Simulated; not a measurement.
# Simulated STM of Ir(111)-(√3×√3)R30°-As, fcc site, part 2 of 3

Wanted: filled- and empty-state images of Ir(111)-(√3×√3)R30°-As, fcc site.

Plane-wave DFT, r2SCAN, built-in PAW (the session's first sound run).

So far, work function, upper face (eV): step 2 (relaxation) 4.90.

### 3. Band densities for the images

This step: plane-wave DFT, r2SCAN, built-in PAW; Tersoff-Hamann images.

In the Tersoff-Hamann model the current follows the density of the states between the Fermi level and the bias, at the tip's place. That density is a faint tail, so the mesh is dense, empty bands are added and converged tightly, and narrow windows give the spectrum.

Contents of input.yaml:

```yaml
crystal:
  lattice:
    - [4.7030203061, 0.0, 0.0]
    - [2.3515101531, 4.0729350596, 0.0]
    - [0.0, 0.0, 25.7894857258]
  atoms:
    - { symbol: Ir, position: [1.7e-09, 0.0, 0.3295916828] }
    - { symbol: Ir, position: [0.3333333333, 0.3333333317, 0.3295916828] }
    - { symbol: Ir, position: [0.666666665, 0.6666666683, 0.3295916828] }
    - { symbol: Ir, position: [0.0, 0.6666666667, 0.4155579195] }
    - { symbol: Ir, position: [0.3333333333, 0.0, 0.4155579195] }
    - { symbol: Ir, position: [0.6666666667, 0.3333333333, 0.4155579195] }
    - { symbol: Ir, position: [0.0039794642, 0.3293538692, 0.5005741052] }
    - { symbol: Ir, position: [0.3333333333, 0.6706461308, 0.5005741052] }
    - { symbol: Ir, position: [0.6626872025, 0.0, 0.5005741052] }
    - { symbol: Ir, position: [0.000424776, 0.0, 0.5870296397] }
    - { symbol: Ir, position: [0.3333333333, 0.3329085574, 0.5870296397] }
    - { symbol: Ir, position: [0.6662418907, 0.6670914426, 0.5870296397] }
    - { symbol: As, position: [0.3333333333, 1.0, 0.6588332287] }
kpoints:
  mp_grid: { grid: [18, 18, 1] }
hamiltonian:
  xc: r2scan
scf:
  occupations: { method: fermi_dirac, width: 0.05 }
  convergence: { dr2_threshold: 1.0e-09 }
  n_extra_bands: 26
efield:
  axis: 3
  dipole_correction: true
  ramp_position: 0.97
  ramp_width: 0.06
output:
  band_densities:
    - { e_range: [-0.1, 0] }
    - { e_range: [-0.5, 0] }
    - { e_range: [-1.0, 0] }
    - { e_range: [0, 0.1] }
    - { e_range: [0, 0.5] }
    - { e_range: [0, 1.0] }
    - { e_range: [-2.0, -1.8] }
    - { e_range: [-1.8, -1.6] }
    - { e_range: [-1.6, -1.4] }
    - { e_range: [-1.4, -1.2] }
    - { e_range: [-1.2, -1.0] }
    - { e_range: [-1.0, -0.8] }
    - { e_range: [-0.8, -0.6] }
    - { e_range: [-0.6, -0.4] }
    - { e_range: [-0.4, -0.2] }
    - { e_range: [-0.2, 0.0] }
    - { e_range: [0.0, 0.2] }
    - { e_range: [0.2, 0.4] }
    - { e_range: [0.4, 0.6] }
    - { e_range: [0.6, 0.8] }
    - { e_range: [0.8, 1.0] }
    - { e_range: [1.0, 1.2] }
    - { e_range: [1.2, 1.4] }
    - { e_range: [1.4, 1.6] }
    - { e_range: [1.6, 1.8] }
    - { e_range: [1.8, 2.0] }
  band_residual_tolerance: 0.0001
  dos: { projected: true, e_range: [-5, 4] }
  write_potential: true
  write_density: true
  volumetric_format: npy
```

Started as:

```sh
$ dft run input.yaml --threads 8 --pin off --max-ram 12288MiB --backend cpu --events-out ev --progress --plain --runs-dir out
```

Numbers of over 12 decimals in the logs are rounded to 6 here.

What it wrote:

```text
[...]
Crystal: 13 atoms, lattice volume = 494.000 Å³
Basis set: ecut = 500 eV, 12581 PW (Γ), exchange–correlation on 144×144×768 points (64 copies of the dense FFT grid, shifted against one another)
Bands: 136, of which v1, the nominal top of the filled ones, is band 110 counted from 1 (109 counted from 0)
Symmetry: 6 space group operations
[...]
k-points: 37 of 324 (time reversal used)
[...]
SCF iter   1: F=—  HF=-148245.202155 eV  |F-HF|=—  |Δ(HF+E_count)|=         —  Δρ=1.14e-2  dr2=6.28e0  dr2_τ=4.50e-1  ethr=1.77e-3  p=0.138 e·Å  D=5.05e-2 V/Å  ΔV_dip=-1.30 eV  dr2_dipole=1.90e0  V_vac-E_F(+/−)=4.31/5.61 eV  ⟨swp⟩=7.8  Hψ=20558  notcnv=0  defer=252
[...]
SCF iter  15: F=-148245.345828 eV  HF=-148245.345828 eV  |F-HF|=1.28e-9  |Δ(HF+E_count)|=  8.73e-11  Δρ=1.13e-7  dr2=6.81e-10  dr2_τ=9.83e-12  ethr=1.00e-12  p=0.063 e·Å  D=2.32e-2 V/Å  ΔV_dip=-0.60 eV  dr2_dipole=4.75e-11  V_vac-E_F(+/−)=4.92/5.52 eV  ⟨swp⟩=9.7  Hψ=10046  notcnv=0
SCF 1 converged in 15 iterations: F = -148245.345828 eV  dr2 = 6.81e-10
[...]
NSCF: frozen V_eff on 8 k-points
[...]
SCF converged after 15 iterations
[...]
Free energy (F): -148245.345828 eV
[...]
Internal energy: -148245.246376 eV  (E = F + TS)
E sigma→0 (E₀):  -148245.296102 eV
Entropy (-TS):   -0.099453 eV (-7.650 meV/atom)
Fermi energy:    5.962257 eV
Dipole field:    D = 0.023182 V/Å  (p = 0.063286 e·Å, saw-weighted, corrected)
Work function:   Φ+ = 4.9226 eV   Φ− = 5.5204 eV
[...]
--- Band table (eV; the first three rows and the last of 37) ---
  k-point 0: bands = [... 106 lower, 5.1116, 5.3116, 5.9235, 5.9235, 6.1088, 6.1229, 6.1229, 6.4298, ... 22 higher]
  k-point 1: bands = [... 106 lower, 5.1356, 5.1884, 5.8172, 5.9379, 6.0273, 6.1055, 6.1780, 6.3800, ... 22 higher]
  k-point 2: bands = [... 106 lower, 5.1482, 5.2016, 5.4718, 5.8876, 6.0469, 6.1036, 6.4054, 6.4141, ... 22 higher]
  k-point 36: bands = [... 106 lower, 5.6353, 5.7244, 5.7323, 5.7323, 5.9293, 6.0905, 6.0905, 6.1497, ... 22 higher]
--- Band densities, each state counted as filled ---
  window                                       electrons  max residual (eV)  cut levels
  e_range: [-0.1, 0]                            1.154321             3.7e-6           0
  e_range: [-0.5, 0]                            6.123457             3.7e-6           0
  e_range: [-1, 0]                             12.833333             3.7e-6           0
  e_range: [0, 0.1]                             1.203704             5.3e-6           0
  e_range: [0, 0.5]                             6.129630             2.1e-5           0
  e_range: [0, 1]                              14.086420             4.8e-5           0
  e_range: [-2, -1.8]                           2.419753             2.2e-6           0
  e_range: [-1.8, -1.6]                         2.987654             2.3e-6           0
  e_range: [-1.6, -1.4]                         2.709877             2.3e-6           0
  e_range: [-1.4, -1.2]                         2.969136             2.5e-6           0
  e_range: [-1.2, -1]                           3.172840             1.7e-6           0
  e_range: [-1, -0.8]                           2.814815             1.8e-6           0
  e_range: [-0.8, -0.6]                         3.228395             2.3e-6           0
  e_range: [-0.6, -0.4]                         2.037037             2.3e-6           0
  e_range: [-0.4, -0.2]                         2.135802             2.5e-6           0
  e_range: [-0.2, 0]                            2.617284             3.7e-6           0
  e_range: [0, 0.2]                             2.259259             1.1e-5           0
  e_range: [0.2, 0.4]                           2.351852             1.2e-5           0
  e_range: [0.4, 0.6]                           3.179012             4.8e-5           0
  e_range: [0.6, 0.8]                           3.660494             3.3e-5           0
  e_range: [0.8, 1]                             2.635802             2.3e-5           0
  e_range: [1, 1.2]                             2.654321             2.6e-5           0
  e_range: [1.2, 1.4]                           1.777778             1.8e-5           0
  e_range: [1.4, 1.6]                           1.500000             1.9e-5           0
  e_range: [1.6, 1.8]                           0.796296             1.1e-5           0
  e_range: [1.8, 2]                             1.271605             2.4e-5           0
```

It took 2.2 min on 8 threads of Arm Neoverse V2, shared host; peak memory 6 GiB; 17 min of CPU time.

Numbers from this step:

| Item | Value |
| --- | --- |
| energy at zero smearing | -148245.2961 eV |
| work function, upper face | 4.923 eV |
| work function, lower face | 5.520 eV |
| dipole along the normal | 0.06329 e·Å |
| decay constant at -0.1 V | 1.237 Å⁻¹ |
| decay constant at -0.5 V | 1.257 Å⁻¹ |
| decay constant at -1 V | 1.286 Å⁻¹ |
| decay constant at +0.1 V | 1.218 Å⁻¹ |
| decay constant at +0.5 V | 1.232 Å⁻¹ |
| decay constant at +1 V | 1.214 Å⁻¹ |
| step between the vacuum levels | -0.5978 eV |

Tip height over the top atom over a1 and a2. Constant current at the density 9.125e-07 e/Å^3, sample bias +0.1 V.

Values in Å, 12 rows by 16 columns, each cell a mean:
```
3.43 3.53 3.61 3.68 3.72 3.75 3.76 3.75 3.71 3.66 3.58 3.49 3.39 3.32 3.30 3.34
3.34 3.44 3.53 3.60 3.66 3.70 3.73 3.73 3.70 3.66 3.60 3.51 3.42 3.33 3.27 3.27
3.23 3.30 3.39 3.48 3.55 3.60 3.64 3.66 3.65 3.62 3.58 3.51 3.43 3.34 3.25 3.21
3.18 3.22 3.28 3.36 3.43 3.49 3.54 3.57 3.58 3.56 3.53 3.48 3.42 3.34 3.26 3.20
3.21 3.21 3.23 3.27 3.31 3.36 3.39 3.42 3.44 3.45 3.44 3.41 3.37 3.32 3.27 3.23
3.28 3.29 3.29 3.30 3.30 3.31 3.31 3.32 3.33 3.34 3.34 3.33 3.32 3.31 3.29 3.28
3.39 3.41 3.42 3.42 3.40 3.37 3.33 3.29 3.25 3.23 3.22 3.23 3.26 3.29 3.32 3.36
3.47 3.50 3.52 3.53 3.51 3.48 3.43 3.36 3.29 3.22 3.19 3.19 3.22 3.28 3.35 3.41
3.53 3.59 3.62 3.64 3.63 3.61 3.57 3.50 3.41 3.32 3.24 3.20 3.22 3.29 3.37 3.45
3.56 3.62 3.67 3.70 3.70 3.69 3.66 3.60 3.52 3.43 3.33 3.26 3.25 3.29 3.38 3.47
3.55 3.63 3.69 3.73 3.75 3.75 3.73 3.70 3.63 3.54 3.45 3.36 3.30 3.30 3.36 3.45
3.51 3.60 3.67 3.72 3.76 3.77 3.76 3.74 3.68 3.61 3.52 3.42 3.34 3.31 3.34 3.41
```
Columns: a1 from 0 to 0.944; rows upwards: a2 from 0 to 0.944.

Tip height over the top atom over a1 and a2. Constant current at the density 1.276e-05 e/Å^3, sample bias +1 V.

Ten even steps from '0' (3.19 Å) to '9' (3.79 Å):
```
456889999886542112
345788999887543111
134678888887643111
023456788876543200
002345667766543200
000134455655443100
000112344444432110
000111223333322111
122111111122111111
333332211100011122
444444321100001123
455655443100000134
566776654320000234
567888765432000234
678888887643111134
578899988754311134
568899998865421124
467899999876432123
```
Columns: a1 from 0 to 0.944; rows upwards: a2 from 0 to 0.944.

Tip height over the top atom over a1 and a2. Constant current at the density 7.417e-06 e/Å^3, sample bias -0.5 V.

Values in Å, 12 rows by 16 columns, each cell a mean:
```
3.42 3.52 3.60 3.67 3.72 3.75 3.76 3.75 3.71 3.65 3.58 3.49 3.40 3.32 3.30 3.33
3.34 3.43 3.52 3.60 3.66 3.70 3.73 3.73 3.70 3.66 3.59 3.51 3.42 3.33 3.28 3.28
3.25 3.31 3.39 3.47 3.55 3.60 3.64 3.65 3.65 3.62 3.57 3.50 3.42 3.34 3.27 3.23
3.21 3.24 3.30 3.37 3.43 3.49 3.54 3.56 3.57 3.55 3.52 3.47 3.41 3.34 3.27 3.22
3.23 3.23 3.25 3.28 3.32 3.36 3.40 3.43 3.44 3.44 3.43 3.40 3.36 3.32 3.28 3.25
3.29 3.29 3.30 3.30 3.30 3.31 3.32 3.33 3.34 3.34 3.34 3.33 3.32 3.31 3.30 3.29
3.39 3.41 3.42 3.41 3.39 3.36 3.33 3.29 3.26 3.25 3.24 3.25 3.27 3.30 3.33 3.36
3.47 3.50 3.52 3.52 3.50 3.47 3.42 3.36 3.29 3.24 3.21 3.21 3.24 3.29 3.35 3.41
3.53 3.58 3.62 3.63 3.63 3.60 3.56 3.49 3.41 3.33 3.26 3.23 3.24 3.29 3.37 3.45
3.55 3.62 3.67 3.69 3.70 3.69 3.65 3.60 3.51 3.43 3.34 3.28 3.26 3.30 3.37 3.46
3.54 3.62 3.69 3.73 3.75 3.75 3.73 3.69 3.62 3.54 3.45 3.36 3.30 3.30 3.35 3.44
3.50 3.59 3.67 3.72 3.76 3.77 3.77 3.74 3.68 3.61 3.52 3.43 3.35 3.31 3.33 3.40
```
Columns: a1 from 0 to 0.944; rows upwards: a2 from 0 to 0.944.

Tip height over the top atom over a1 and a2. Constant current at the density 1.222e-05 e/Å^3, sample bias -1 V.

Ten even steps from '_' (3.18 Å) to '@' (3.79 Å):
```
==++**%%%%@@@@@@@@%%%%**++==::....::
--==++##%%%%@@@@@@%%%%##++==--......
..--==**##%%%%%%%%%%%%##**==--......
__::--==++**##%%%%%%##**++==--::____
____::--==++****####****++==--::____
______..--====++++**++++====--..____
______....::--============--::....__
______......::::----------::::......
..::::..............::::............
----------::::......______......::::
============--::....________....::--
==++++**++++====--..__________..--==
++****####****++==--::________::--==
++**##%%%%%%##**++==--::______::--==
**##%%%%%%%%%%%%##**==--........--==
++##%%%%@@@@@@%%%%##++==--......--==
++**%%%%@@@@@@@@%%%%**++==::....::==
==**##%%@@@@@@@@@@%%##**==--::..::--
```
Columns: a1 from 0 to 0.944; rows upwards: a2 from 0 to 0.944.

Density over a1 and a2. Constant height 3.5 Å over the top atom, sample bias -1 V.

Ten even steps from '0' (0.62 × 1e-5 e/Å³) to '9' (2.79 × 1e-5 e/Å³):
```
134678998764311001
123467888764321000
012346777764321000
001234566654321000
000123344443321000
000011233333211000
000001112222111000
000000011111110000
000000000000000000
111111000000000001
122221110000000011
233333211000000011
334444332100000012
345666543210000012
346777764321000012
346788876432100012
346789987643110011
235789998753210001
```
Columns: a1 from 0 to 0.944; rows upwards: a2 from 0 to 0.944.

The local density of states 4 A over the top atom by energy, zero at the Fermi level; values in e/(Å³ eV):

```csv
energy (eV),mean over the cell,over As (atom 13),over Ir (atom 10)
-1.90,2.1e-6,5.1e-6,2.0e-6
-1.70,3.2e-6,6.1e-6,3.2e-6
-1.50,1.7e-6,3.7e-6,1.7e-6
-1.30,2.2e-6,4.3e-6,2.1e-6
-1.10,4.7e-6,1.0e-5,4.5e-6
-0.90,2.3e-6,5.2e-6,2.2e-6
-0.70,3.2e-6,6.6e-6,3.1e-6
-0.50,4.2e-6,7.9e-6,4.1e-6
-0.30,3.7e-6,7.0e-6,3.6e-6
-0.10,3.5e-6,6.3e-6,3.4e-6
-0.05,2.7e-6,5.1e-6,2.6e-6
0.05,2.7e-6,5.0e-6,2.7e-6
0.10,2.4e-6,4.2e-6,2.4e-6
0.30,4.2e-6,1.0e-5,4.0e-6
0.50,4.2e-6,7.9e-6,4.2e-6
0.70,4.2e-6,6.4e-6,4.2e-6
0.90,3.8e-6,6.9e-6,3.7e-6
1.10,6.0e-6,9.2e-6,6.0e-6
1.30,1.0e-5,2.3e-5,9.9e-6
1.50,1.4e-5,1.3e-5,1.4e-5
1.70,3.1e-6,2.0e-6,3.3e-6
1.90,2.9e-5,2.8e-5,3.0e-5
```

States from -1 to 0 eV. Planar mean of the window's density against height over the top atom:

```csv
height over the top atom (Å),planar mean of the window's density (e/Å³)
1.50,0.00205
1.75,0.00112
2.00,6.0e-4
2.25,3.1e-4
2.50,1.6e-4
2.75,8.5e-5
3.00,4.5e-5
3.25,2.3e-5
3.50,1.2e-5
3.75,6.4e-6
4.00,3.4e-6
4.25,1.8e-6
4.50,9.3e-7
4.75,4.9e-7
5.00,2.6e-7
5.25,1.4e-7
5.50,7.4e-8
5.75,3.9e-8
6.00,2.1e-8
6.25,1.1e-8
6.50,5.9e-9
6.75,3.2e-9
7.00,1.7e-9
```

Projected DOS per atom over height of the atomic layer and energy from the Fermi level. Layers: Ir3 Ir3 Ir3 Ir3 As from below.

Values in states/eV, 22 rows by 5 columns, each cell a mean:
```
0.24 0.25 0.24 0.25 0.41
0.16 0.17 0.14 0.15 0.20
0.21 0.19 0.18 0.21 0.37
0.30 0.30 0.27 0.29 0.60
0.22 0.18 0.27 0.57 1.22
0.43 0.22 0.30 0.50 0.83
0.66 0.70 0.74 0.71 0.52
1.09 1.44 1.31 0.86 0.32
1.30 1.37 1.30 0.86 0.37
1.28 0.94 0.77 0.78 0.28
1.18 0.88 0.78 0.81 0.43
1.40 0.91 0.83 1.27 0.37
1.37 0.91 0.98 1.37 0.58
1.33 0.79 1.11 1.21 0.75
1.29 0.86 0.94 1.07 0.61
1.30 0.93 0.90 1.18 0.72
1.63 0.68 0.72 1.06 0.64
2.04 1.31 1.31 1.49 0.60
1.51 1.54 1.48 1.59 0.64
1.36 1.38 1.47 1.52 0.69
0.91 1.12 1.22 1.42 0.86
0.82 0.95 1.02 0.96 0.46
```
Columns: height of the atomic layer (Å) from 8.5 to 17.0 (not evenly spaced); rows upwards: energy from the Fermi level (eV) from -4.97 to 3.92.

Band density in the ca plane at fractional y = 1.000, with atoms of Ir and As within 0.2 Å of it.

Values in units of 1e-2 Å⁻³, 7 rows by 16 columns, each cell a mean:
```
2.9 1.9 0.1 0.1 0.4 0.2 0.7 2.6 0.6 0.0 0.0 0.0 0.0 0.0 0.0 0.0
0.5 0.2 0.1 0.1 2.1 1.2 0.3 0.5 0.2 0.0 0.0 0.0 0.0 0.0 0.0 0.0
0.1 0.0 0.2 0.1 1.5 1.9 0.1 0.1 0.0 0.0 0.0 0.0 0.0 0.0 0.0 0.0
0.2 0.1 1.6 0.7 0.4 1.1 0.1 0.1 0.1 0.2 0.1 0.0 0.0 0.0 0.0 0.0
0.1 0.2 2.3 1.4 0.1 0.1 0.0 0.1 0.1 0.1 0.1 0.0 0.0 0.0 0.0 0.0
1.2 0.3 1.3 1.1 0.1 0.1 0.5 0.8 0.2 0.2 0.1 0.0 0.0 0.0 0.0 0.0
3.8 1.5 0.1 0.1 0.1 0.1 2.0 2.0 0.3 0.1 0.0 0.0 0.0 0.0 0.0 0.0
```
Columns run along c (16.0 Å, from fractional 0.31 to 0.93 of the cell), rows up along a (4.7 Å). Atoms in or near the plane, at fractional coordinates: Ir at (0.33, 0.00), Ir at (0.42, 0.33), Ir at (0.50, 0.66), Ir at (0.59, 0.00), As at (0.66, 0.33).

Band density in the ca plane at fractional y = 1.000, with atoms of Ir and As within 0.2 Å of it.

Ten steps, logarithmic in the rise over the least value, from '0' (-0.01 Å⁻³) to '9' (0.21 Å⁻³), each cell a mean:
```
99996334433344444478897543332222222222222222
78875344433566665467776533322222222222222222
55553344434699886445554433322222222222222222
44433333334688885433333333333222222222222222
44433344434688985333333333333322222222222222
44443567654577875334433444443332222222222222
44444688875345553334334444554332222222222222
44334788885333433333334420554332222222222222
44444788985334433334444433554332222222222222
77654578874344443466655555544332222222222222
99875345543344433688875554443322222222222222
99996333333333334689876544333222222222222222
```
Columns run along c (16.0 Å, from fractional 0.31 to 0.93 of the cell), rows up along a (4.7 Å). Atoms in or near the plane, at fractional coordinates: Ir at (0.33, 0.00), Ir at (0.42, 0.33), Ir at (0.50, 0.66), Ir at (0.59, 0.00), As at (0.66, 0.33).

Band density in the ca plane at fractional y = 1.000, with atoms of Ir and As within 0.2 Å of it.

Ten steps, logarithmic in the rise over the least value, from '0' (-0.01 Å⁻³) to '9' (0.43 Å⁻³), each cell a mean:
```
99996334433344443578997543332222222222222222
78875344433566654577886533322222222222222222
55554344434688875455554433322222222222222222
44433333334688875434433333332222222222222222
44433344434688985334433333333222222222222222
45443567654577874344433444443322222222222222
44444688775445553344434444554332222222222222
44334788885333433333334420554332222222222222
44444688985334433344444433554332222222222222
77654567874344433566655555544332222222222222
99885445543344434798875554443322222222222222
99996333333334334799876544333222222222222222
```
Columns run along c (16.0 Å, from fractional 0.31 to 0.93 of the cell), rows up along a (4.7 Å). Atoms in or near the plane, at fractional coordinates: Ir at (0.33, 0.00), Ir at (0.42, 0.33), Ir at (0.50, 0.66), Ir at (0.59, 0.00), As at (0.66, 0.33).

By hand: a state at energy E under a flat barrier decays with κ = 0.512 √(barrier in eV) Å⁻¹. For the window at +0.1 V the mean barrier is 4.92 − (+0.05) = 4.87 eV, so κ = 1.13 Å⁻¹ for states at the zone centre; the fit gives 1.22 Å⁻¹. It is larger, as for states with momentum along the surface, which decay faster.

Over the biases and setpoints the corrugation runs from 0.58 to 0.74 Å.

[end of part 2 of 3]

[Logs are printed without paths, hosts, clocks, repeated set-up lines and the standing remarks that a program may print on its own settings, such as how far it seeks lower states.]

[Hosts, paths, dates, database ids (printed as entryN), source tags and the programs' standing remarks are cut or masked in the printed files.]
